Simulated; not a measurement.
**Mo2C monolayer: phonon inputs changed**

Which inputs matter for the phonons of Mo2C monolayer, and which break the run?

Calculated with an electronic-structure code; DFT PBEsol, scalar-relativistic, plane waves, PAW; PAW set soft_1.

Report form: the programs' logs are mostly left out.

### Step 1. The structure

The cell holds 3 atoms: 1 C and 2 Mo. Cell: a = 2.960 Å, b = 2.960 Å, c = 28.600 Å, α = 90.0°, β = 90.0°, γ = 120.0°. It derives from Mo2C. Vacuum lies along c.

### Step 2. Modes at Γ

The cell comes from relaxations at this level that are not shown. The zone centre comes first: it holds the modes that light can see, as far as symmetry allows. No field response is asked, since the mesh shows no gap.

Contents of input.yaml:

```yaml
crystal:
  lattice:
    - [2.9598988274, 0.0, 0.0]
    - [-1.4799494137, 2.5633475772, 0.0]
    - [0.0, 0.0, 28.6]
  atoms:
    - { symbol: C, position: [0.0, 0.0, 0.3496503497] }
    - { symbol: Mo, position: [0.3333333333, 0.6666666667, 0.390416411] }
    - { symbol: Mo, position: [0.6666666667, 0.3333333333, 0.3088842884] }
  periodic: [true, true, false]
kpoints:
  mp_grid: { grid: [18, 18, 1] }
hamiltonian:
  xc: pbesol
  pseudopotentials: { kind: paw, paw: { folder: soft_1 }, xc_functional: pbe }
scf:
  occupations: { method: methfessel_paxton, width: 0.2 }
output:
  eigenvalues: true
phonons:
  method: dfpt
```

Started as:

```bash
$ dft run input.yaml --threads 8 --pin off --max-ram 16384MiB --backend cpu --events-out ev --progress --plain --runs-dir out
```

It took 42 s on 8 threads of Arm Neoverse V2, shared host; peak memory 1.6 GiB.

Numbers from this step:

```
gap on the k-mesh                                       : 0 eV
sum-rule residual before enforcement                    : 9.76e-5 eV/Å²
point group                                             : -3m
area per atom                                           : 2.529 Å²
highest optical mode at the zone centre (no LO-TO term) : 669.7 cm⁻¹
lowest optical zone-centre mode                         : 165.0 cm⁻¹
```

Patterns of degenerate modes are one choice out of their space. The modes at Γ (shares of kinetic energy by element, %):

| mode | frequency (cm⁻¹) | symmetry | C % | Mo % |
| --- | --- | --- | --- | --- |
| 1 | 0.0 | acoustic | 6 | 94 |
| 2 | 0.0 | acoustic | 6 | 94 |
| 3 | 0.0 | acoustic | 6 | 94 |
| 4 | 165.0 | Eg | 0 | 100 |
| 5 | 165.0 | Eg | 0 | 100 |
| 6 | 223.0 | A1g | 0 | 100 |
| 7 | 648.0 | Eu | 94 | 6 |
| 8 | 648.0 | Eu | 94 | 6 |
| 9 | 669.7 | A2u | 94 | 6 |

Displacements in mode 4 (165.0 cm⁻¹), the largest set to 1:
```
C1   0.00  0.00  0.00
Mo2 -1.00  0.00  0.00
Mo3  1.00  0.00  0.00
```

Displacements in mode 9 (669.7 cm⁻¹), the largest set to 1:
```
C1   0.00  0.00  1.00
Mo2  0.00  0.00 -0.06
Mo3  0.00  0.00 -0.06
```

Before it was imposed, the acoustic sum rule was missed by 9.8e-5 eV/Å². Small misses are needed for a sound result but don't prove that mesh and cutoff are converged. The lowest optical mode is real, 165 cm⁻¹.

### Step 3. Phonons on a q mesh

Stability and thermal properties need the whole zone. Linear response on a 6×6×1 q mesh gives force constants as far as a supercell of that size would.

input.yaml: that of step 2 with these lines changed.

```diff
@@ -21 +21,10 @@
   method: dfpt
+  qmesh: [6, 6, 1]
+  temperatures: { t_max: 1000, t_step: 50 }
+  qpath:
+    path:
+      - [0.0, 0.0, 0.0]
+      - [0.5, 0.0, 0.0]
+      - [0.33333333, 0.33333333, 0.0]
+      - [0.0, 0.0, 0.0]
+    npoints: 10
```

The job ended after 9.4 min (8 threads; peak memory 3.3 GiB).

This step gave:

```yaml
sum_rule_residual_before_enforcement: 9.00e-5 eV/Å²
lowest_frequency_on_the_path: -11.13 cm⁻¹
highest_frequency_on_the_path_or_at_a_solved_wavevector: 701.5 cm⁻¹
lowest_mode_on_the_q_mesh_acoustic_modes_at_gamma_apart: 37.47 cm⁻¹
```

Frequencies (cm⁻¹) solved at each irreducible wavevector; negative means imaginary. Frequencies by wavevector, by row:

| q in reciprocal lattice units | star | mode 1 | mode 2 | mode 3 | mode 4 | mode 5 | mode 6 | mode 7 | mode 8 | mode 9 |
| --- | --- | --- | --- | --- | --- | --- | --- | --- | --- | --- |
| 0 0 0 | 1 | 0 | 0 | 0 | 165 | 165 | 223 | 648.1 | 648.1 | 669.7 |
| 0 0.1667 0 | 6 | 37.5 | 88.2 | 92.9 | 167.8 | 173.5 | 238.7 | 609.6 | 633.5 | 650.1 |
| 0 0.3333 0 | 6 | 111 | 124.6 | 134.3 | 181.2 | 182.8 | 241.4 | 642.7 | 646.3 | 654.8 |
| 0 -0.5 0 | 3 | 142.4 | 148.2 | 155.1 | 179.7 | 210.1 | 245.3 | 644.2 | 653.9 | 700.8 |
| 0.1667 0.1667 0 | 6 | 83.5 | 103.7 | 129.3 | 176.1 | 180 | 244.4 | 576.1 | 633.6 | 644.8 |
| 0.1667 0.3333 0 | 12 | 138.4 | 155.7 | 165.8 | 180.9 | 213.1 | 238 | 594.7 | 639.9 | 685.6 |
| 0.3333 0.3333 0 | 2 | 148.4 | 177.5 | 177.5 | 204.4 | 204.4 | 215.5 | 639.2 | 643 | 643 |

Symmetry leaves 7 wavevectors to solve. The lowest mode among them, the acoustic zeros apart, lies at q = (0, 0.167, 0) and is real, 37.5 cm⁻¹. Between them the interpolated path dips to 11i cm⁻¹.

### Step 4. Test: three SCF iterations

The change under test: three SCF iterations. The ground state may not be reached. Against the base run the input also has no q mesh.

input.yaml, the sections that differ from step 3:

```yaml
scf:
  occupations: { method: methfessel_paxton, width: 0.2 }
  max_iter: 3
phonons:
  method: dfpt
# crystal, kpoints, hamiltonian, output: as in step 3
```

Elapsed: 5 s, on 8 threads; peak memory 0.79 GiB.

The run stopped without converging, so none of its numbers is a property of the system.

The fault put into the input: too few SCF iterations.

### Step 5. Test: Gaussian smearing 0.01 eV

The change under test: Gaussian smearing 0.01 eV. Smearing changes how the states near the Fermi level or the gap screen a displacement. Against the base run the input also has a 2×2×1 q mesh.

input.yaml: that of step 4 with these lines changed.

```diff
@@ -16,4 +16,3 @@
 scf:
-  occupations: { method: methfessel_paxton, width: 0.2 }
-  max_iter: 3
+  occupations: { method: gaussian, width: 0.01 }
 output:
@@ -22 +21,10 @@
   method: dfpt
+  qmesh: [2, 2, 1]
+  temperatures: { t_max: 1000, t_step: 50 }
+  qpath:
+    path:
+      - [0.0, 0.0, 0.0]
+      - [0.5, 0.0, 0.0]
+      - [0.33333333, 0.33333333, 0.0]
+      - [0.0, 0.0, 0.0]
+    npoints: 10
```

Elapsed: 80 s, on 8 threads; peak memory 1.4 GiB; 10 min of CPU time.

Numbers from this step:

| Property | Result |
| --- | --- |
| sum-rule residual before enforcement | 5.58e-5 eV/Å² |
| lowest frequency on the path | 0 cm⁻¹ |
| highest frequency on the path or at a solved wavevector | 702.1 cm⁻¹ |
| mean frequency | 336.1 cm⁻¹ |
| highest optical mode at the zone centre (no LO-TO term) | 667.7 cm⁻¹ |
| lowest optical zone-centre mode | 181.2 cm⁻¹ |
| lowest mode on the q mesh (acoustic modes at Γ apart) | 143.1 cm⁻¹ |
| edges of the widest gap between branches, on path and mesh | 251, 648.6 cm⁻¹ |

Frequencies (cm⁻¹) solved at each irreducible wavevector; negative means imaginary. Frequencies by wavevector, by row:

| q in reciprocal lattice units | star | mode 1 | mode 2 | mode 3 | mode 4 | mode 5 | mode 6 | mode 7 | mode 8 | mode 9 |
| --- | --- | --- | --- | --- | --- | --- | --- | --- | --- | --- |
| 0 0 0 | 1 | 0 | 0 | 0 | 181.2 | 181.2 | 247.4 | 652.2 | 652.2 | 667.7 |
| 0 -0.5 0 | 3 | 143.1 | 148.8 | 162.2 | 178 | 214 | 251 | 649.6 | 664.3 | 702.1 |

Patterns of degenerate modes are one choice out of their space. The modes at Γ (shares of kinetic energy by element, %):

| mode | frequency (cm⁻¹) | symmetry | C % | Mo % |
| --- | --- | --- | --- | --- |
| 1 | 0.0 | acoustic | 6 | 94 |
| 2 | 0.0 | acoustic | 6 | 94 |
| 3 | 0.0 | acoustic | 6 | 94 |
| 4 | 181.2 | Eg | 0 | 100 |
| 5 | 181.2 | Eg | 0 | 100 |
| 6 | 247.4 | A1g | 0 | 100 |
| 7 | 652.2 | Eu | 94 | 6 |
| 8 | 652.2 | Eu | 94 | 6 |
| 9 | 667.7 | A2u | 94 | 6 |

Displacements in mode 5 (181.2 cm⁻¹), the largest set to 1:
```
C1   0.00  0.00  0.00
Mo2 -1.00  0.20  0.00
Mo3  1.00 -0.20  0.00
```

Displacements in mode 6 (247.4 cm⁻¹), the largest set to 1:
```
C1   0.00  0.00  0.00
Mo2  0.00  0.00  1.00
Mo3  0.00  0.00 -1.00
```

With Gaussian smearing 0.01 eV the modes at Γ move by up to 24.4 cm⁻¹.

### Step 6. Test: symmetry off

The change under test: symmetry off. The result should not change, only the cost. Against the base run the input also has no q mesh.

input.yaml, the sections that differ from step 5:

```yaml
crystal:
  lattice:
    - [2.9598988274, 0.0, 0.0]
    - [-1.4799494137, 2.5633475772, 0.0]
    - [0.0, 0.0, 28.6]
  atoms:
    - { symbol: C, position: [0.0, 0.0, 0.3496503497] }
    - { symbol: Mo, position: [0.3333333333, 0.6666666667, 0.390416411] }
    - { symbol: Mo, position: [0.6666666667, 0.3333333333, 0.3088842884] }
  symmetry: { detect: false }
  periodic: [true, true, false]
scf:
  occupations: { method: methfessel_paxton, width: 0.2 }
phonons:
  method: dfpt
# kpoints, hamiltonian, output: as in step 5
```

Run time: 2 min. Hardware: 8 threads; peak memory 2.4 GiB; 15 min of CPU time.

This step gave:

```
sum-rule residual before enforcement                    : 6.00e-5 eV/Å²
highest optical mode at the zone centre (no LO-TO term) : 669.7 cm⁻¹
lowest optical zone-centre mode                         : 165.0 cm⁻¹
```

Patterns of degenerate modes are one choice out of their space. Modes at Γ, with each element's share of the kinetic energy:

(Unchanged from step 2.)

With symmetry off the modes at Γ move by less than 0.1 cm⁻¹.

### Step 7. Results

```yaml
highest_optical_mode_at_the_zone_centre_no_lo_to_term_base: 670 cm⁻¹
lowest_optical_zone_centre_mode_base: 165 cm⁻¹
highest_optical_mode_at_the_zone_centre_no_lo_to_term_gaussian_smearing_0p01_ev: 668 cm⁻¹
lowest_optical_zone_centre_mode_gaussian_smearing_0p01_ev: 181 cm⁻¹
highest_optical_mode_at_the_zone_centre_no_lo_to_term_symmetry_off: 670 cm⁻¹
lowest_optical_zone_centre_mode_symmetry_off: 165 cm⁻¹
```

In words: Of the tests that ran, the largest move (24.4 cm⁻¹) comes with Gaussian smearing 0.01 eV. With three SCF iterations the run did not converge: too few SCF iterations. With Gaussian smearing 0.01 eV the modes at Γ move by up to 24.4 cm⁻¹. With symmetry off the modes at Γ move by less than 0.1 cm⁻¹. With no gap, or one that is small against the smearing, the frequencies hang on the k mesh and the smearing, most of all near Kohn anomalies. In a sheet or slab the interpolated bending branch near Γ is rough, since the rotational sum rule isn't imposed. The PAW files were made for PBE and serve the other functionals too. The starting cell was built on a prototype and not taken from a measurement. These are harmonic frequencies at zero temperature: anharmonic shifts, linewidths and thermal expansion are left out.

[Logs are printed without paths, hosts, clocks, repeated set-up lines and the standing remarks that a program may print on its own settings, such as how far it seeks lower states.]

[Hosts, paths, dates, database ids (printed as entryN), source tags and the programs' standing remarks are cut or masked in the printed files.]
